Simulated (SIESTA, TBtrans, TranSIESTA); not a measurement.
# Ti chain with one Al atom in line (relaxed at zero bias, lead layers held): electron transport

A study of how the conductance of Ti chain with one Al atom in line (relaxed at zero bias, lead layers held) changes with the level of theory. The current runs along the third cell vector; the first and last atoms are layers of the leads.

Main program and level: SIESTA 5.4.2, TranSIESTA 5.4.2 and TBtrans 5.4.2; PBE, numerical atomic orbitals (DZP), PseudoDojo norm-conserving files converted to PSML; other levels are named step by step, in the first sound run; inputs show where later runs differ.

This is a report of a sequence of runs, with most program output left out.

**1. The starting structure**

The cell holds 13 atoms: 12 Ti and 1 Al. Cell: a = 9.000 Å, b = 9.000 Å, c = 29.987 Å, α = 90.0°, β = 90.0°, γ = 90.0°. Regions: left electrode layer, 4 atoms (4 Ti); scattering region, 5 atoms (4 Ti and 1 Al); right electrode layer, 4 atoms (4 Ti). Vacuum lies along a and b. The structure's axis is c.

**2. Relaxing the channel**

The cell was put together by a script, and a conductance hangs on how the channel binds, so the channel relaxes first, in a cell of fixed length. The input lists the atoms that are held; the electrode layers are among them, since they must match the electrode run.

File RELAX.fdf:

```
SystemLabel RELAX
NumberOfAtoms 13
NumberOfSpecies 2
%block ChemicalSpeciesLabel
  1 22 Ti
  2 13 Al
%endblock ChemicalSpeciesLabel
LatticeConstant 1.0 Ang
%block LatticeVectors
  9.000000 0.000000 0.000000
  0.000000 9.000000 0.000000
  0.000000 0.000000 29.987400
%endblock LatticeVectors
AtomicCoordinatesFormat Ang
%block AtomicCoordinatesAndAtomicSpecies
  4.500000 4.500000 1.150000 1
  4.500000 4.500000 3.450000 1
  4.500000 4.500000 5.750000 1
  4.500000 4.500000 8.050000 1
  4.500000 4.500000 10.350000 1
  4.500000 4.500000 12.650000 1
  4.500000 4.500000 14.993700 2
  4.500000 4.500000 17.337400 1
  4.500000 4.500000 19.637400 1
  4.500000 4.500000 21.937400 1
  4.500000 4.500000 24.237400 1
  4.500000 4.500000 26.537400 1
  4.500000 4.500000 28.837400 1
%endblock AtomicCoordinatesAndAtomicSpecies
XC.Functional GGA
XC.Authors PBE
PAO.BasisSize DZP
PAO.EnergyShift 0.01 Ry
PAO.SplitNorm 0.15
Mesh.Cutoff 300 Ry
ElectronicTemperature 800 K
Spin non-polarized
MaxSCFIterations 100
SCF.MustConverge false
SCF.DM.Tolerance 0.0002
SCF.H.Tolerance 0.002 eV
SCF.Mixer.Method Pulay
SCF.Mixer.Weight 0.1
SCF.Mixer.History 10
WriteMullikenPop 1
%block kgrid.MonkhorstPack
  1 0 0 0.0
  0 1 0 0.0
  0 0 4 0.0
%endblock kgrid.MonkhorstPack
MD.TypeOfRun Broyden
MD.Steps 40
MD.MaxForceTol 0.05 eV/Ang
MD.MaxDispl 0.15 Ang
Geometry.Must.Converge false
WriteForces true
WriteMDXmol true
%block Geometry.Constraints
  atom [1 -- 4]
  atom [10 -- 13]
%endblock Geometry.Constraints
```

The run is started by

```bash
$ OMP_NUM_THREADS=1 mpirun -n 2 siesta RELAX.fdf > relax.out
```

It took 6.8 min on 2 MPI ranks of Arm Neoverse V2, shared host; peak memory 0.86 GiB.

Relaxation path:

```
step  energy less that of the first step (eV)
   1                                   0.0000
   2                                  -0.3890
   3                                  -1.0298
   4                                  -1.0523
   5                                  -1.0787
   6                                  -1.0836
   7                                  -1.0969
   8                                  -1.0863
   9                                  -1.0993
  10                                  -1.0973
  11                                  -1.1006
```

The atoms that moved most (Å):

```
atom     dx     dy      dz  length
 Ti8  0.000  0.000   0.202   0.202
 Ti6  0.000  0.000  -0.202   0.202
 Ti5  0.000  0.000   0.169   0.169
 Ti9  0.000  0.000  -0.169   0.169
```

Final coordinates:

```xyz
13
Lattice="9.0000 0.0000 0.0000 0.0000 9.0000 0.0000 0.0000 0.0000 29.9874" Properties=species:S:1:pos:R:3
Ti    4.5000    4.5000    1.1500
Ti    4.5000    4.5000    3.4500
Ti    4.5000    4.5000    5.7500
Ti    4.5000    4.5000    8.0500
Ti    4.5000    4.5000   10.5191
Ti    4.5000    4.5000   12.4480
Al    4.5000    4.5000   14.9937
Ti    4.5000    4.5000   17.5394
Ti    4.5000    4.5000   19.4683
Ti    4.5000    4.5000   21.9374
Ti    4.5000    4.5000   24.2374
Ti    4.5000    4.5000   26.5374
Ti    4.5000    4.5000   28.8374
```

This step gave:

```yaml
free_energy: -19385.3347 eV
fermi_energy: -2.792 eV
orbitals: 241
largest_force_component_on_a_free_atom: 0.004958 eV/Å
geometry_steps: 12
```

The path lists 11 of the run's 12 geometries; the energy of the last one is missing from the table. From the first geometry to the last the energy changes by -1.10 eV.

**3. One principal layer of the lead**

This step: PBE, numerical atomic orbitals (DZP), PseudoDojo norm-conserving files converted to PSML; periodic bulk run (SIESTA 5.4.2).

System of this step: principal layer of the lead. The cell holds 4 atoms: 4 Ti. Cell: a = 9.000 Å, b = 9.000 Å, c = 9.200 Å, α = 90.0°, β = 90.0°, γ = 90.0°. Vacuum lies along a and b. The structure's axis is c.

The half-infinite leads enter through self-energies, which come from the Hamiltonian of one bulk principal layer. This run also gives the lead's Fermi level, to which the junction is matched.

File ELEC.fdf:

```
SystemLabel ELEC
NumberOfAtoms 4
NumberOfSpecies 2
%block ChemicalSpeciesLabel
  1 22 Ti
  2 13 Al
%endblock ChemicalSpeciesLabel
LatticeConstant 1.0 Ang
%block LatticeVectors
  9.000000 0.000000 0.000000
  0.000000 9.000000 0.000000
  0.000000 0.000000 9.200000
%endblock LatticeVectors
AtomicCoordinatesFormat Ang
%block AtomicCoordinatesAndAtomicSpecies
  4.500000 4.500000 1.150000 1
  4.500000 4.500000 3.450000 1
  4.500000 4.500000 5.750000 1
  4.500000 4.500000 8.050000 1
%endblock AtomicCoordinatesAndAtomicSpecies
XC.Functional GGA
XC.Authors PBE
PAO.BasisSize DZP
PAO.EnergyShift 0.01 Ry
PAO.SplitNorm 0.15
Mesh.Cutoff 300 Ry
ElectronicTemperature 300 K
Spin non-polarized
MaxSCFIterations 200
SCF.MustConverge true
SCF.DM.Tolerance 0.0001
SCF.H.Tolerance 0.001 eV
SCF.Mixer.Method Pulay
SCF.Mixer.Weight 0.1
SCF.Mixer.History 10
WriteMullikenPop 1
%block kgrid.MonkhorstPack
  1 0 0 0.0
  0 1 0 0.0
  0 0 34 0.0
%endblock kgrid.MonkhorstPack
Diag.ParallelOverK true
TS.HS.Save true
TS.DE.Save true
```

The run is started by

```bash
$ OMP_NUM_THREADS=1 mpirun -n 2 siesta ELEC.fdf > dzp.lead.out
```

The job ended after 8.5 s (2 MPI ranks; peak memory 0.47 GiB).

Numbers from this step:

* free energy: -6441.1130 eV
* Fermi energy: -2.780 eV
* orbitals: 76
* largest coupling past the next principal layer: 0 eV

SIESTA lists orbital radii in bohr. The longest on the lead's atoms, 7.61 bohr, is 4.03 Å, so two such orbitals overlap up to 8.05 Å; the nearest atoms of layers two apart are 11.50 Å apart. The projectors of the pseudopotentials let the Hamiltonian reach a little farther than the overlap.

A principal layer may touch only the next one. The stored Hamiltonian has no element past the next layer.

**4. The junction at zero bias, case PBE, DZP**

This step: PBE, numerical atomic orbitals (DZP), PseudoDojo norm-conserving files converted to PSML; open system by non-equilibrium Green functions (TranSIESTA 5.4.2).

System of this step: Ti chain with one Al atom in line as built, then relaxed. The cell holds 13 atoms: 12 Ti and 1 Al. Cell: a = 9.000 Å, b = 9.000 Å, c = 29.987 Å, α = 90.0°, β = 90.0°, γ = 90.0°. Regions: left electrode layer, 4 atoms (4 Ti); scattering region, 5 atoms (4 Ti and 1 Al); right electrode layer, 4 atoms (4 Ti). Vacuum lies along a and b. The structure's axis is c.

Now the junction itself. A periodic cycle gives a start, then the density is found from Green functions with open boundaries, summed on a complex contour that starts below the deepest valence shell.

File DEV.fdf:

```
SystemLabel DEV
NumberOfAtoms 13
NumberOfSpecies 2
%block ChemicalSpeciesLabel
  1 22 Ti
  2 13 Al
%endblock ChemicalSpeciesLabel
LatticeConstant 1.0 Ang
%block LatticeVectors
  9.000000 0.000000 0.000000
  0.000000 9.000000 0.000000
  0.000000 0.000000 29.987400
%endblock LatticeVectors
AtomicCoordinatesFormat Ang
%block AtomicCoordinatesAndAtomicSpecies
  4.500000 4.500000 1.150000 1
  4.500000 4.500000 3.450000 1
  4.500000 4.500000 5.750000 1
  4.500000 4.500000 8.050000 1
  4.500000 4.500000 10.519124 1
  4.500000 4.500000 12.447958 1
  4.500000 4.500000 14.993701 2
  4.500000 4.500000 17.539444 1
  4.500000 4.500000 19.468280 1
  4.500000 4.500000 21.937400 1
  4.500000 4.500000 24.237400 1
  4.500000 4.500000 26.537400 1
  4.500000 4.500000 28.837400 1
%endblock AtomicCoordinatesAndAtomicSpecies
XC.Functional GGA
XC.Authors PBE
PAO.BasisSize DZP
PAO.EnergyShift 0.01 Ry
PAO.SplitNorm 0.15
Mesh.Cutoff 300 Ry
ElectronicTemperature 300 K
Spin non-polarized
MaxSCFIterations 200
SCF.MustConverge true
SCF.DM.Tolerance 0.002
SCF.H.Tolerance 0.03 eV
TS.SCF.DM.Tolerance 0.0001
TS.SCF.H.Tolerance 2.205e-04 Ry
SCF.Mixer.Method Pulay
SCF.Mixer.Weight 0.1
SCF.Mixer.History 10
WriteMullikenPop 1
%block kgrid.MonkhorstPack
  1 0 0 0.0
  0 1 0 0.0
  0 0 6 0.0
%endblock kgrid.MonkhorstPack
%block TS.Elecs
  Left
  Right
%endblock TS.Elecs
%block TS.Elec.Left
  HS ELEC.TSHS
  DM-init bulk
  chemical-potential Left
  semi-inf-direction -A3
  electrode-position 1
  bulk true
  Eta 0.0001 eV
  Out-of-core true
  tbt.Out-of-core false
%endblock TS.Elec.Left
%block TS.Elec.Right
  HS ELEC.TSHS
  DM-init bulk
  chemical-potential Right
  semi-inf-direction +A3
  electrode-position end -1
  bulk true
  Eta 0.0001 eV
  Out-of-core true
  tbt.Out-of-core false
%endblock TS.Elec.Right
%block TS.ChemPots
  Left
  Right
%endblock TS.ChemPots
%block TS.ChemPot.Left
  mu V/2
  contour.eq
    begin
      C-Left
      T-Left
    end
%endblock TS.ChemPot.Left
%block TS.Contour.C-Left
  part circle
  from -80.0 eV + V/2 to -10 kT + V/2
  points 40
  method g-legendre
%endblock TS.Contour.C-Left
%block TS.Contour.T-Left
  part tail
  from prev to inf
  points 10
  method g-fermi
%endblock TS.Contour.T-Left
%block TS.ChemPot.Right
  mu -V/2
  contour.eq
    begin
      C-Right
      T-Right
    end
%endblock TS.ChemPot.Right
%block TS.Contour.C-Right
  part circle
  from -80.0 eV - V/2 to -10 kT - V/2
  points 40
  method g-legendre
%endblock TS.Contour.C-Right
%block TS.Contour.T-Right
  part tail
  from prev to inf
  points 10
  method g-fermi
%endblock TS.Contour.T-Right
TS.Elecs.Neglect.Principal true
TS.Contours.Eq.Pole 2.5 eV
%block TS.Contours.nEq
  neq
%endblock TS.Contours.nEq
%block TS.Contour.nEq.neq
  part line
  from -|V|/2 - 5 kT to |V|/2 + 5 kT
  delta 0.02 eV
  method mid-rule
%endblock TS.Contour.nEq.neq
SaveElectrostaticPotential true
DM.UseSaveDM true
SolutionMethod transiesta
TS.Voltage 0 eV
TS.SCF.dQ.Converge false
TS.Contours.nEq.Eta 0.005 eV
```

The run is started by

```bash
$ OMP_NUM_THREADS=1 mpirun -n 2 siesta DEV.fdf > dzp.scf0.out
```

It took 4.9 min on 2 MPI ranks; peak memory 0.83 GiB.

The cycle did not converge within its cap.

**5. Self-consistent junction, 0 V, case basis TZP, energy shift 0.002 Ry**

This step: PBE, numerical atomic orbitals (TZP), PseudoDojo norm-conserving files converted to PSML; open system by non-equilibrium Green functions (TranSIESTA 5.4.2).

Changed here: basis TZP, energy shift 0.002 Ry. A smaller basis is cheaper as a rule and a larger one more complete; the conductance shows what that is worth. The electrode was run again at this level first.

Changes to DEV.fdf since step 4:

```diff
@@ -31,4 +31,4 @@
 XC.Authors PBE
-PAO.BasisSize DZP
-PAO.EnergyShift 0.01 Ry
+PAO.BasisSize TZP
+PAO.EnergyShift 0.002 Ry
 PAO.SplitNorm 0.15
```

The run is started by

```bash
$ OMP_NUM_THREADS=1 mpirun -n 2 siesta DEV.fdf > long.scf0.out
```

The job ended after 3.8 min (2 MPI ranks; peak memory 1.1 GiB).

The open region is not held to a fixed charge; it ends 0.027 electron over neutrality, which is small.

**6. Transmission at zero bias, case basis TZP, energy shift 0.002 Ry**

This step: PBE, numerical atomic orbitals (TZP), PseudoDojo norm-conserving files converted to PSML; open system by non-equilibrium Green functions (TBtrans 5.4.2).

T(E) comes from the Green function of the saved Hamiltonian with both leads attached, energy by energy.

File TBT.fdf:

```
TS.Voltage 0 eV
%block TBT.k
  1 0 0 0.0
  0 1 0 0.0
  0 0 1 0.0
%endblock TBT.k
%block TBT.Contour.line
  from -2.0125 eV to 2.0125 eV
  delta 0.025 eV
  method mid-rule
%endblock TBT.Contour.line
TBT.T.Bulk true
TBT.DOS.Gf true
TBT.T.Eig 3
TBT.Elecs.Eta 0.0001 eV
TBT.DOS.A true
TBT.Current.Orb true
%include DEV.fdf
```

The run is started by

```bash
$ OMP_NUM_THREADS=1 mpirun -n 2 tbtrans TBT.fdf > long.tbt0.out
```

The job ended after 8.3 s (2 MPI ranks; peak memory 0.18 GiB).

Numbers from this step:

| Quantity | Value |
| --- | --- |
| transmission at the Fermi level | 0.7932 |
| open channels of the lead | 5.990 |
| conductance | 0.8813 G₀ |
| thermopower | -49.47 μV/K |

One spin. Transmission against energy, zero at the Fermi level:

```
energy (eV)  transmission
     -2.000         0.390
     -1.900         0.590
     -1.800         0.777
     -1.700         0.902
     -1.600         0.959
     -1.500         0.976
     -1.400         0.963
     -1.325          2.65
     -1.300          1.83
     -1.200         0.858
     -1.100         0.317
     -1.050         0.700
     -1.000         0.184
     -0.900         0.357
     -0.800         0.402
     -0.700         0.430
     -0.600         0.448
     -0.500         0.462
     -0.400         0.474
     -0.300         0.487
     -0.200         0.507
     -0.100         0.553
      0.000         0.793
      0.100          1.94
      0.125          2.45
      0.200         0.939
      0.300         0.515
      0.400         0.450
      0.500         0.430
      0.600         0.420
      0.700         0.416
      0.800         0.414
      0.900         0.413
      1.000         0.414
      1.100         0.415
      1.200         0.418
      1.300         0.423
      1.400         0.429
      1.500         0.436
      1.600         0.445
      1.700         0.457
      1.800         0.470
      1.900         0.486
      2.000         0.504
```

Mulliken DOS an atom, one spin over height of the atomic layer and energy from the Fermi level.

Ten even steps from '_' (0.07 states/eV) to '@' (5.26 states/eV), each cell a mean:
```
__________
__________
__________
__________
__________
__________
..______..
__________
__..__..__
..::..::..
@@@@%%@@@@
____..____
__________
__________
__________
....__....
::..__..::
::::__::::
--::__::--
__________
__________
__________
```
Columns: height of the atomic layer (Å) from 10.5 to 19.5 (not evenly spaced); rows upwards: energy from the Fermi level (eV) from -2 to 2.

One spin. Table of open channels of the lead by energy, zero at the Fermi level:

energy (eV), open channels of the lead and a bar from the least value:
```
   -2.000       1.00 
   -1.800       1.00 
   -1.600       1.00 
   -1.400       1.00 
   -1.200       3.00 ############
   -1.000       3.99 ##################
   -0.800       4.00 ##################
   -0.600       4.00 ##################
   -0.400       4.00 ##################
   -0.200       4.00 ##################
    0.000       5.99 ##############################
    0.200       6.00 ##############################
    0.400       6.00 ##############################
    0.600       6.00 ##############################
    0.800       5.99 ##############################
    1.000       4.00 ##################
    1.200       4.00 ##################
    1.400       4.00 ##################
    1.600       2.00 ######
    1.800       2.00 ######
    2.000       2.00 ######
```

The density of states, device has structure finer than the step of the table below, so its rows give means over 0.1 eV, whole bins alone (the curve runs from -2 to 2 eV). Peaks (eV: height): -1.38: 10.2, -1.32: 23.3, -1.05: 34.1, 0.03: 33.4.

One spin; device region. The density of states, device by energy, zero at the Fermi level; means over each step:

```
energy (eV)  density of states, device (states/eV)
       -1.9                                   1.68
       -1.8                                   1.67
       -1.7                                   1.57
       -1.6                                   1.45
       -1.5                                   1.41
       -1.4                                   3.67
       -1.3                                   12.7
       -1.2                                   6.35
       -1.1                                   8.63
       -1.0                                   8.09
       -0.9                                   3.37
       -0.8                                   2.72
       -0.7                                   2.33
       -0.6                                   2.08
       -0.5                                   1.91
       -0.4                                   1.80
       -0.3                                   1.74
       -0.2                                   1.75
       -0.1                                   1.96
        0.0                                   19.5
        0.1                                   24.6
        0.2                                   10.9
        0.3                                   4.35
        0.4                                   2.91
        0.5                                   2.36
        0.6                                   2.16
        0.7                                   2.20
        0.8                                   2.72
        0.9                                   1.62
        1.0                                   1.02
        1.1                                   1.01
        1.2                                   1.02
        1.3                                   1.05
        1.4                                   1.07
        1.5                                  0.818
        1.6                                  0.551
        1.7                                  0.599
        1.8                                  0.659
        1.9                                  0.621
```

Table of eigenchannel transmission by energy, zero at the Fermi level:

```
energy (eV)  channel 1  channel 2  channel 3
     -2.000      0.390    3.7e-11    2.3e-12
     -1.900      0.590    3.7e-11    3.9e-12
     -1.800      0.777    3.7e-11    8.3e-12
     -1.700      0.902    3.7e-11    2.5e-11
     -1.600      0.959    1.2e-10    1.2e-10
     -1.500      0.976     1.5e-9     1.5e-9
     -1.400      0.963     4.6e-7     4.6e-7
     -1.300      0.890      0.468      0.468
     -1.200      0.640      0.109      0.109
     -1.100      0.217     0.0500     0.0500
     -1.000      0.118     0.0307     0.0307
     -0.900      0.310     0.0225     0.0225
     -0.800      0.364     0.0186     0.0186
     -0.700      0.395     0.0168     0.0168
     -0.600      0.415     0.0164     0.0164
     -0.500      0.427     0.0173     0.0173
     -0.400      0.435     0.0196     0.0196
     -0.300      0.438     0.0243     0.0243
     -0.200      0.439     0.0340     0.0340
     -0.100      0.439     0.0571     0.0571
      0.000      0.437      0.137      0.137
      0.100      0.728      0.728      0.434
      0.200      0.430      0.251      0.251
      0.300      0.427     0.0430     0.0430
      0.400      0.423     0.0127     0.0127
      0.500      0.420    0.00430    0.00430
      0.600      0.417    0.00127    0.00127
      0.700      0.415     2.1e-4     2.1e-4
      0.800      0.414     1.9e-4     1.8e-4
      0.900      0.413     1.8e-4     1.7e-4
      1.000      0.413     1.8e-4     1.8e-4
      1.100      0.415     1.9e-4     1.8e-4
      1.200      0.418     2.1e-4     2.0e-4
      1.300      0.422     2.3e-4     2.2e-4
      1.400      0.428     2.3e-4     2.3e-4
      1.500      0.436     1.0e-4     9.6e-5
      1.600      0.445     9.5e-5    4.7e-10
      1.700      0.456     1.1e-4     4.7e-9
      1.800      0.470     1.4e-4     9.9e-8
      1.900      0.485     1.8e-4     1.3e-7
      2.000      0.503     2.3e-4     3.0e-9
```

The conductance is 0.881 G0. That is a thermal mean; T at the Fermi level itself gives 0.793 G0. By hand: With G0 = 2e²/h = 77.48 µS, G = 0.881 × 77.48 µS = 68.3 µS, a resistance of 14.6 kΩ.

**7. Self-consistent junction, 0 V, case periodic cell**

This step: PBE, numerical atomic orbitals (DZP), PseudoDojo norm-conserving files converted to PSML; periodic run of the junction (SIESTA 5.4.2).

Changed here: periodic cell. A periodic run needs no contour and no self-energies in its cycle; at zero bias it agrees with the open one where the leads screen well.

Changes to DEV.fdf since step 5:

```diff
@@ -31,4 +31,4 @@
 XC.Authors PBE
-PAO.BasisSize TZP
-PAO.EnergyShift 0.002 Ry
+PAO.BasisSize DZP
+PAO.EnergyShift 0.01 Ry
 PAO.SplitNorm 0.15
@@ -39,6 +39,4 @@
 SCF.MustConverge true
-SCF.DM.Tolerance 0.002
-SCF.H.Tolerance 0.03 eV
-TS.SCF.DM.Tolerance 0.0001
-TS.SCF.H.Tolerance 2.205e-04 Ry
+SCF.DM.Tolerance 0.0001
+SCF.H.Tolerance 0.001 eV
 SCF.Mixer.Method Pulay
@@ -135,5 +133,3 @@
 DM.UseSaveDM true
-SolutionMethod transiesta
-TS.Voltage 0 eV
-TS.SCF.dQ.Converge false
-TS.Contours.nEq.Eta 0.005 eV
+SolutionMethod diagon
+TS.HS.Save true
```

The run is started by

```bash
$ OMP_NUM_THREADS=1 mpirun -n 2 siesta DEV.fdf > periodic.scf0.out
```

Run time: 56 s. Hardware: 2 MPI ranks; peak memory 0.81 GiB.

Counted from each run's Fermi level, the end layer's on-site energies lie 0.0065 eV from those of the bulk electrode, a small step on average.

[end of part 1 of 2]

[Logs are printed without paths, hosts, clocks, repeated set-up lines and the standing remarks that a program may print on its own settings, such as how far it seeks lower states.]

[Hosts, paths, dates, database ids (printed as entryN), source tags and the programs' standing remarks are cut or masked in the printed files.]
